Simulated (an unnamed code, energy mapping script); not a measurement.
# EuO in the rock-salt structure: J from the energies of magnetic orders, part 2 of 3

How strongly do the moments of EuO in the rock-salt structure couple under PBE+U (6 eV)? The plan is to run several orders and fit a Heisenberg model.

PBE with U = 6 eV on Eu f, ortho-atomic projectors; plane waves, U on orthogonalised atomic orbitals unless named otherwise, collinear spin, no spin–orbit coupling.

So far. Step 4 (Parallel start in cell A (4 atoms)): The run ends ferromagnetic.

## Step 5: Order 2: compensated +−, cell A of 4 atoms

This order reverses 8 of the 12 neighbours at 3.66 Å, 0 of the 6 neighbours at 5.18 Å and 16 of the 24 neighbours at 6.34 Å, counted for an average magnetic atom.

Input file input.yaml:

```yaml
crystal:
  lattice:
    - [0.0, -2.58989784, -2.58989784]
    - [0.0, 2.58989784, -2.58989784]
    - [5.17979568, 0.0, 0.0]
  atoms:
    - { symbol: Eu, position: [0.5, 0.5, 0.5], spin: 7.0 }
    - { symbol: Eu, position: [0.0, 0.0, 0.0], spin: -7.0 }
    - { symbol: O, position: [0.5, 0.5, 0.0] }
    - { symbol: O, position: [0.0, 0.0, 0.5] }
magnetization:
  spin_polarized: true
kpoints:
  mp_grid: { grid: [7, 7, 5] }
hamiltonian:
  xc: pbe
  hubbard:
    sites:
      - { species: Eu, l: f, u_eff: 6.0 }
      - { site: 0, l: f, u_eff: 6.0, starting_ns: [{ spin: up, occupation_matrix: eu1_major }, { spin: down, occupation_matrix: eu1_minor }] }
      - { site: 1, l: f, u_eff: 6.0, starting_ns: [{ spin: up, occupation_matrix: eu1_minor }, { spin: down, occupation_matrix: eu1_major }] }
    projectors: ortho-atomic
    occupation_matrices:
      eu1_major:
        matrix:
          - [0.99, 0.0, 0.0, 0.0, 0.0, 0.0, 0.0]
          - [0.0, 0.992, 0.0, 0.0, 0.0, 0.002, 0.0]
          - [0.0, 0.0, 0.992, 0.0, 0.0, 0.0, -0.002]
          - [0.0, 0.0, 0.0, 0.994, 0.0, 0.0, 0.0]
          - [0.0, 0.0, 0.0, 0.0, 0.987, 0.0, 0.0]
          - [0.0, 0.002, 0.0, 0.0, 0.0, 0.991, 0.0]
          - [0.0, 0.0, -0.002, 0.0, 0.0, 0.0, 0.991]
      eu1_minor:
        matrix:
          - [0.004, 0.0, 0.0, 0.0, 0.0, 0.0, 0.0]
          - [0.0, 0.003, 0.0, 0.0, 0.0, -0.001, 0.0]
          - [0.0, 0.0, 0.003, 0.0, 0.0, 0.0, 0.001]
          - [0.0, 0.0, 0.0, 0.002, 0.0, 0.0, 0.0]
          - [0.0, 0.0, 0.0, 0.0, 0.001, 0.0, 0.0]
          - [0.0, -0.001, 0.0, 0.0, 0.0, 0.003, 0.0]
          - [0.0, 0.0, 0.001, 0.0, 0.0, 0.0, 0.003]
scf:
  occupations: { method: fermi_dirac, width: 0.05 }
output:
  eigenvalues: true
  write_density: true
  write_potential: true
  elf: true
  volumetric_format: npy
```

Run with:

```
$ dft run input.yaml --threads 4 --pin off --max-ram 8192MiB --backend cpu --events-out ev --progress --plain --runs-dir out
```

Numbers of over 12 decimals in the logs are rounded to 6 here.

Output:

```text
[...]
Crystal: 4 atoms, lattice volume = 69.488 Å³
Basis set: ecut = 420 eV, 1337 PW (Γ)
Bands: 36, of which v1, the nominal top of the filled ones, is band 23 counted from 1 (22 counted from 0)
Symmetry: 8 space group operations
k-points: 48 of 245
[...]
Starting moments: Σ|m| = 14 μB on 2 of 4 sites
[...]
the translation (0.5, 0.5, 0.5) carries every atom to within crystal.symmetry.tolerance of an atom of its element with the starting moment reversed, but both spin channels are solved: the dense FFT box has an odd point count along it
SCF iter   1: F=—  HF=-18671.777307 eV  |F-HF|=—  |Δ(HF+E_count)|=         —  Δρ=3.14e-1 (↑3.14e-1 ↓3.14e-1)  dr2=1.49e1  dr2_m=5.93e1  M=0.000 μB ∫|m|=14.142 μB  β_m=1.00  ethr=3.10e-3  ⟨swp⟩=5.0  Hψ=11724  notcnv=0  defer=18
[...]
SCF iter  14: F=-18673.016029 eV  HF=-18673.016029 eV  |F-HF|=5.09e-11  |Δ(HF+E_count)|=   1.57e-8  Δρ=2.36e-6 (↑2.36e-6 ↓1.30e-6)  dr2=1.79e-9  dr2_m=1.69e-9  M=0.000 μB ∫|m|=14.047 μB  ethr=1.16e-10  ⟨swp⟩=2.6  Hψ=10618  notcnv=0
SCF 1 converged in 14 iterations: F = -18673.016029 eV  dr2 = 1.79e-9
[...]
SCF converged after 14 iterations
[...]
Magnetization: 0.0000 μB (23.0000 up, 23.0000 down)
Absolute magnetization: 14.0486 μB (∫|ρ↑−ρ↓|, with the PAW one-centre terms)
[...]
Per-site moments (μB) at R_I (Å): [(6.759881, 1.068332859), (-6.759876, 1.068332859), (0.028719, 1.068332859), (-0.028717, 1.068332859)]
Free energy (F): -18673.016029 eV
[...]
Internal energy: -18673.016021 eV  (E = F + TS)
E sigma→0 (E₀):  -18673.016025 eV
Entropy (-TS):   -0.000008 eV (-0.002 meV/atom)
Fermi energy:    12.740951 eV
[...]
--- Specified on-site occupations, and those of the state reported ---
  electrons in the specified blocks: 13.9120 specified, 13.9269 found
[...]
--- Band table (eV; the first three rows and the last of 96) ---
  k-point 0 ↑: bands = [... 19 lower, 11.7676, 12.0728, 12.2919, 12.2919, 13.1008, 13.8782, 16.0558, 16.0558, ... 9 higher]
  k-point 1 ↑: bands = [... 19 lower, 11.7177, 11.9080, 12.2742, 12.2742, 13.2892, 14.4407, 15.7517, 16.4945, ... 9 higher]
  k-point 2 ↑: bands = [... 19 lower, 11.6417, 11.7869, 12.2537, 12.2537, 13.7439, 14.9935, 15.3681, 16.5203, ... 9 higher]
  k-point 47 ↓: bands = [... 19 lower, 11.6772, 11.6980, 11.7289, 11.7897, 15.1588, 15.2757, 17.0765, 17.1047, ... 9 higher]
Occupation matrices written to <dir>
```

It took 17 s on 4 threads of Arm Neoverse N1, shared host; peak memory 0.53 GiB.

Spin moment in the sphere by atom:

```csv
atom,spin moment in the sphere (μB)
Eu1,6.76
Eu2,-6.76
O3,0.03
O4,-0.03
```

The run ends antiferromagnetic, 19.30 meV a magnetic atom above the parallel order of its cell.

Spin density in the ac plane of the conventional cell at fractional y = 0.000, with atoms of Eu and O within 0.2 Å of it.

Values in e/Å³, 14 rows by 14 columns, each cell a mean:
```
-10  -3   0   0   0   0   0   0   0   0   0   0  -1  -7
 -2  -1   0   0   0   0   0   0   0   0   0   0   0  -1
  0   0   0   0   0   0   0   0   0   0   0   0   0   0
  0   0   0   0   0   0   0   0   0   0   0   0   0   0
  0   0   0   0   0   0   0   0   0   0   0   0   0   0
  0   0   0   0   0   1   3   4   1   0   0   0   0   0
  0   0   0   0   0   2  10  14   4   0   0   0   0   0
  0   0   0   0   0   1   7  10   3   0   0   0   0   0
  0   0   0   0   0   0   1   2   1   0   0   0   0   0
  0   0   0   0   0   0   0   0   0   0   0   0   0   0
  0   0   0   0   0   0   0   0   0   0   0   0   0   0
  0   0   0   0   0   0   0   0   0   0   0   0   0   0
 -4  -1   0   0   0   0   0   0   0   0   0   0  -1  -3
-14  -4   0   0   0   0   0   0   0   0   0   0  -2 -10
```
Columns run along a (5.2 Å), rows up along c (5.2 Å), edges of the conventional cell, whose origin can differ from the input's. Atoms in or near the plane, at fractional coordinates: Eu at (0.50, 0.50), Eu at (0.00, 0.00), O at (0.00, 0.50), O at (0.50, 0.00).

ELF in the ac plane of the conventional cell at fractional y = 0.000, with atoms of Eu and O within 0.2 Å of it. It is the smooth field of the valence electrons, not physical close to the nuclei.

Ten even steps from '_' (0.04) to '@' (0.79), each cell a mean:
```
==%%%%::==@@%%##@@##..++@@**
@@@@++..--%%@@@@@@++..--%%@@
++==..__..--======::____--++
....______..::::..______....
##**--__..++%%%%##--__::++##
@@@@**..==@@%%%%@@##..==@@@@
**@@##..++@@==..%%%%::==@@##
##@@##..++@@**==%%%%::==@@%%
@@@@++..--%%@@@@@@++..--%%@@
====::____--++**==..__..--==
::..______........______..::
%%##--__::++####**==__..++%%
%%@@##..==@@@@@@@@**..==@@%%
..##%%::==@@##++@@##..++@@==
```
Columns run along a (5.2 Å), rows up along c (5.2 Å), edges of the conventional cell, whose origin can differ from the input's. Atoms in or near the plane, at fractional coordinates: Eu at (0.50, 0.50), Eu at (0.00, 0.00), O at (0.00, 0.50), O at (0.50, 0.00).

## Step 6: The same order with other settings

The input is changed once more, to see how this run answers a poor choice.

input.yaml, as its differences from that of step 5:

```diff
@@ -42,8 +42,4 @@
 scf:
-  occupations: { method: fermi_dirac, width: 0.05 }
+  max_iter: 80
 output:
   eigenvalues: true
-  write_density: true
-  write_potential: true
-  elf: true
-  volumetric_format: npy
```

Output:

```text
Error: YAML parse error: `scf.occupations.method` is required: fixed only where the cell keeps a band gap throughout the run, explicit beside scf.occupations.values (under evaluate: without them), else a smearing such as fermi_dirac (scf.occupations.width is optional; its entry in the input reference gives the default)
```

It took 0.04 s on 4 threads; peak memory 0.024 GiB.

The input was rejected at the start.

The program's message: “Error: YAML parse error: `scf.occupations.method` is required: fixed only where the cell keeps a band gap throughout the run, explicit beside scf.occupations.values (under evaluate: without them), els …”

The change that led to it: scf.occupations = null.

## Step 7: Run 3 (parallel; cell B, 4 atoms)

A new cell needs its own zero of energy.

This run holds the same structure in another cell (c 5.180 → 6.344 Å, α 90.0 → 73.2°, β 90.0 → 73.2°, γ 90.0 → 60.0°).

input.yaml, as its differences from that of step 6:

```diff
@@ -3,9 +3,9 @@
     - [0.0, -2.58989784, -2.58989784]
-    - [0.0, 2.58989784, -2.58989784]
-    - [5.17979568, 0.0, 0.0]
+    - [-2.58989784, 0.0, -2.58989784]
+    - [2.58989784, 2.58989784, -5.17979568]
   atoms:
     - { symbol: Eu, position: [0.5, 0.5, 0.5], spin: 7.0 }
-    - { symbol: Eu, position: [0.0, 0.0, 0.0], spin: -7.0 }
-    - { symbol: O, position: [0.5, 0.5, 0.0] }
-    - { symbol: O, position: [0.0, 0.0, 0.5] }
+    - { symbol: Eu, position: [0.0, 0.0, 0.0], spin: 7.0 }
+    - { symbol: O, position: [0.75, 0.75, 0.75] }
+    - { symbol: O, position: [0.25, 0.25, 0.25] }
 magnetization:
@@ -13,3 +13,3 @@
 kpoints:
-  mp_grid: { grid: [7, 7, 5] }
+  mp_grid: { grid: [8, 8, 8] }
 hamiltonian:
@@ -20,3 +20,3 @@
       - { site: 0, l: f, u_eff: 6.0, starting_ns: [{ spin: up, occupation_matrix: eu1_major }, { spin: down, occupation_matrix: eu1_minor }] }
-      - { site: 1, l: f, u_eff: 6.0, starting_ns: [{ spin: up, occupation_matrix: eu1_minor }, { spin: down, occupation_matrix: eu1_major }] }
+      - { site: 1, l: f, u_eff: 6.0, starting_ns: [{ spin: up, occupation_matrix: eu1_major }, { spin: down, occupation_matrix: eu1_minor }] }
     projectors: ortho-atomic
@@ -42,3 +42,3 @@
 scf:
-  max_iter: 80
+  occupations: { method: fermi_dirac, width: 0.05 }
 output:
```

Output:

```text
[...]
Crystal: 4 atoms, lattice volume = 69.488 Å³
Basis set: ecut = 420 eV, 1345 PW (Γ)
Bands: 36, of which v1, the nominal top of the filled ones, is band 23 counted from 1 (22 counted from 0)
Symmetry: 8 space group operations
k-points: 150 of 512
[...]
Starting moments: Σ|m| = 14 μB on 2 of 4 sites
[...]
k-point 1 ↑: bands = [... 19 lower, 11.4381, 11.6794, 11.6794, 11.6820, 11.6820, 11.6905, 11.6954, 11.7039, ... 9 higher]
  k-point 2 ↑: bands = [... 19 lower, 11.4633, 11.6464, 11.6464, 11.6964, 11.7030, 11.7148, 11.7271, 11.7271, ... 9 higher]
  k-point 149 ↓: bands = [... 19 lower, 18.0262, 19.6356, 19.6356, 20.1566, 20.1566, 21.5661, 21.5661, 21.8294, ... 9 higher]
Occupation matrices written to <dir>
[key lines of the parts left out:]
SCF converged after 14 iterations
Magnetization: 14.0000 μB (30.0000 up, 16.0000 down)
Free energy (F): -18673.055486 eV
Fermi energy:    12.603814 eV
```

Elapsed: 47 s, on 4 threads; peak memory 0.87 GiB.

The run ends ferromagnetic. For each magnetic atom its energy differs from the parallel run of the first cell by -0.38 meV, an error that one common reference would have brought in.

## Step 8: Run 4 (compensated +−; cell B, 4 atoms)

This order reverses 6 of the 12 neighbours at 3.66 Å, 6 of the 6 neighbours at 5.18 Å and 12 of the 24 neighbours at 6.34 Å, counted for an average magnetic atom.

input.yaml, as its differences from that of step 7:

```diff
@@ -7,3 +7,3 @@
     - { symbol: Eu, position: [0.5, 0.5, 0.5], spin: 7.0 }
-    - { symbol: Eu, position: [0.0, 0.0, 0.0], spin: 7.0 }
+    - { symbol: Eu, position: [0.0, 0.0, 0.0], spin: -7.0 }
     - { symbol: O, position: [0.75, 0.75, 0.75] }
@@ -20,3 +20,3 @@
       - { site: 0, l: f, u_eff: 6.0, starting_ns: [{ spin: up, occupation_matrix: eu1_major }, { spin: down, occupation_matrix: eu1_minor }] }
-      - { site: 1, l: f, u_eff: 6.0, starting_ns: [{ spin: up, occupation_matrix: eu1_major }, { spin: down, occupation_matrix: eu1_minor }] }
+      - { site: 1, l: f, u_eff: 6.0, starting_ns: [{ spin: up, occupation_matrix: eu1_minor }, { spin: down, occupation_matrix: eu1_major }] }
     projectors: ortho-atomic
```

Output:

```text
[...]
Crystal: 4 atoms, lattice volume = 69.488 Å³
Basis set: ecut = 420 eV, 1345 PW (Γ)
Bands: 36, of which v1, the nominal top of the filled ones, is band 23 counted from 1 (22 counted from 0)
Symmetry: 4 space group operations
k-points: 150 of 512
[...]
Starting moments: Σ|m| = 14 μB on 2 of 4 sites
[...]
k-point 1 ↑: bands = [... 19 lower, 11.7557, 12.0408, 12.1064, 12.1064, 14.0965, 15.8397, 16.1006, 16.1006, ... 9 higher]
  k-point 2 ↑: bands = [... 19 lower, 11.7558, 11.9822, 12.0582, 12.0582, 14.6352, 15.7329, 16.3095, 16.3095, ... 9 higher]
  k-point 149 ↓: bands = [... 19 lower, 11.6420, 11.6584, 11.7897, 11.9330, 14.5942, 15.4457, 17.4293, 17.9060, ... 9 higher]
Occupation matrices written to <dir>
[key lines of the parts left out:]
SCF converged after 14 iterations
Magnetization: 0.0000 μB (23.0000 up, 23.0000 down)
Free energy (F): -18673.018499 eV
Fermi energy:    12.683635 eV
```

Wall time 42 s (4 threads); peak memory 0.9 GiB; 2.5 min of CPU time.

The run ends antiferromagnetic, 18.43 meV a magnetic atom above the parallel order of its cell.

## Step 9: Parallel start in cell C (6 atoms)

A new cell needs its own zero of energy.

Input file input.yaml:

```yaml
crystal:
  lattice:
    - [0.0, 2.58989784, 2.58989784]
    - [0.0, 2.58989784, -2.58989784]
    - [-7.76969352, -2.58989784, 0.0]
  atoms:
    - { symbol: Eu, position: [0.0, 0.0, 0.0], spin: 7.0 }
    - { symbol: Eu, position: [0.333333333, 0.333333333, 0.666666667], spin: 7.0 }
    - { symbol: Eu, position: [0.666666667, 0.666666667, 0.333333333], spin: 7.0 }
    - { symbol: O, position: [0.833333333, 0.833333333, 0.666666667] }
    - { symbol: O, position: [0.166666667, 0.166666667, 0.333333333] }
    - { symbol: O, position: [0.5, 0.5, 0.0] }
magnetization:
  spin_polarized: true
kpoints:
  mp_grid: { grid: [7, 7, 7] }
hamiltonian:
  xc: pbe
  hubbard:
    sites:
      - { species: Eu, l: f, u_eff: 6.0 }
      - { site: 0, l: f, u_eff: 6.0, starting_ns: [{ spin: up, occupation_matrix: eu1_major }, { spin: down, occupation_matrix: eu1_minor }] }
      - { site: 1, l: f, u_eff: 6.0, starting_ns: [{ spin: up, occupation_matrix: eu1_major }, { spin: down, occupation_matrix: eu1_minor }] }
      - { site: 2, l: f, u_eff: 6.0, starting_ns: [{ spin: up, occupation_matrix: eu1_major }, { spin: down, occupation_matrix: eu1_minor }] }
    projectors: ortho-atomic
    occupation_matrices:
      eu1_major:
        matrix:
          - [0.99, 0.0, 0.0, 0.0, 0.0, 0.0, 0.0]
          - [0.0, 0.992, 0.0, 0.0, 0.0, 0.002, 0.0]
          - [0.0, 0.0, 0.992, 0.0, 0.0, 0.0, -0.002]
          - [0.0, 0.0, 0.0, 0.994, 0.0, 0.0, 0.0]
          - [0.0, 0.0, 0.0, 0.0, 0.987, 0.0, 0.0]
          - [0.0, 0.002, 0.0, 0.0, 0.0, 0.991, 0.0]
          - [0.0, 0.0, -0.002, 0.0, 0.0, 0.0, 0.991]
      eu1_minor:
        matrix:
          - [0.004, 0.0, 0.0, 0.0, 0.0, 0.0, 0.0]
          - [0.0, 0.003, 0.0, 0.0, 0.0, -0.001, 0.0]
          - [0.0, 0.0, 0.003, 0.0, 0.0, 0.0, 0.001]
          - [0.0, 0.0, 0.0, 0.002, 0.0, 0.0, 0.0]
          - [0.0, 0.0, 0.0, 0.0, 0.001, 0.0, 0.0]
          - [0.0, -0.001, 0.0, 0.0, 0.0, 0.003, 0.0]
          - [0.0, 0.0, 0.001, 0.0, 0.0, 0.0, 0.003]
scf:
  occupations: { method: fermi_dirac, width: 0.05 }
output:
  eigenvalues: true
```

Output:

```text
[...]
Crystal: 6 atoms, lattice volume = 104.232 Å³
Basis set: ecut = 420 eV, 2005 PW (Γ)
Bands: 54, of which v1, the nominal top of the filled ones, is band 35 counted from 1 (34 counted from 0)
Symmetry: 24 space group operations
k-points: 64 of 343
[...]
Starting moments: Σ|m| = 21 μB on 3 of 6 sites
[...]
k-point 1 ↑: bands = [... 31 lower, 11.5650, 11.5650, 11.5653, 11.6674, 11.6884, 11.6884, 11.6899, 12.1875, ... 15 higher]
  k-point 2 ↑: bands = [... 31 lower, 11.5808, 11.5808, 11.6044, 11.6677, 11.6677, 11.6727, 11.7512, 12.1486, ... 15 higher]
  k-point 63 ↓: bands = [... 31 lower, 19.1006, 19.7168, 21.0864, 21.2749, 21.3214, 21.3474, 21.5973, 21.6772, ... 15 higher]
Occupation matrices written to <dir>
[key lines of the parts left out:]
SCF converged after 13 iterations
Magnetization: 21.0000 μB (45.0000 up, 24.0000 down)
Free energy (F): -28009.582729 eV
Fermi energy:    12.619195 eV
```

Run time: 56 s. Hardware: 4 threads; peak memory 0.9 GiB; 2.8 min of CPU time.

The run ends ferromagnetic. For each magnetic atom its energy differs from the parallel run of the first cell by -0.22 meV, an error that one common reference would have brought in.

## Step 10: Run 6 (uncompensated ++−; cell C, 6 atoms)

This order reverses 5.33 of the 12 neighbours at 3.66 Å, 1.33 of the 6 neighbours at 5.18 Å and 16 of the 24 neighbours at 6.34 Å, counted for an average magnetic atom.

input.yaml, as its differences from that of step 9:

```diff
@@ -8,3 +8,3 @@
     - { symbol: Eu, position: [0.333333333, 0.333333333, 0.666666667], spin: 7.0 }
-    - { symbol: Eu, position: [0.666666667, 0.666666667, 0.333333333], spin: 7.0 }
+    - { symbol: Eu, position: [0.666666667, 0.666666667, 0.333333333], spin: -7.0 }
     - { symbol: O, position: [0.833333333, 0.833333333, 0.666666667] }
@@ -23,3 +23,3 @@
       - { site: 1, l: f, u_eff: 6.0, starting_ns: [{ spin: up, occupation_matrix: eu1_major }, { spin: down, occupation_matrix: eu1_minor }] }
-      - { site: 2, l: f, u_eff: 6.0, starting_ns: [{ spin: up, occupation_matrix: eu1_major }, { spin: down, occupation_matrix: eu1_minor }] }
+      - { site: 2, l: f, u_eff: 6.0, starting_ns: [{ spin: up, occupation_matrix: eu1_minor }, { spin: down, occupation_matrix: eu1_major }] }
     projectors: ortho-atomic
```

Output:

```text
[...]
Crystal: 6 atoms, lattice volume = 104.232 Å³
Basis set: ecut = 420 eV, 2005 PW (Γ)
Bands: 54, of which v1, the nominal top of the filled ones, is band 35 counted from 1 (34 counted from 0)
Symmetry: 8 space group operations
k-points: 64 of 343
[...]
Starting moments: Σ|m| = 21 μB on 3 of 6 sites
[...]
k-point 1 ↑: bands = [... 31 lower, 11.7170, 11.7170, 12.1444, 12.2117, 12.2117, 12.3273, 12.3273, 13.1963, ... 15 higher]
  k-point 2 ↑: bands = [... 31 lower, 11.6955, 11.6955, 12.0342, 12.2148, 12.2148, 12.3091, 12.3091, 13.0499, ... 15 higher]
  k-point 63 ↓: bands = [... 31 lower, 13.6160, 14.3694, 15.2915, 17.2691, 17.8236, 18.0787, 18.6572, 18.9700, ... 15 higher]
Occupation matrices written to <dir>
[key lines of the parts left out:]
SCF converged after 14 iterations
Magnetization: 7.0000 μB (38.0000 up, 31.0000 down)
Free energy (F): -28009.541036 eV
Fermi energy:    12.696998 eV
```

Wall time 46 s (4 threads); peak memory 0.92 GiB.

The run ends ferrimagnetic, 13.85 meV a magnetic atom above the parallel order of its cell.

(Part 2 of 3 ends here.)

[Logs and program files are shortened in this print: banners, set-up blocks, solver, clock and traceback lines can be left out without a mark of their own.]

[Logs are printed without paths, hosts, clocks, repeated set-up lines and the standing remarks that a program may print on its own settings, such as how far it seeks lower states.]

[Hosts, paths, dates, database ids (printed as entryN), source tags and the programs' standing remarks are cut or masked in the printed files.]

[Where a cell is said to come from a database of computed structures, the database is the Materials Project.]
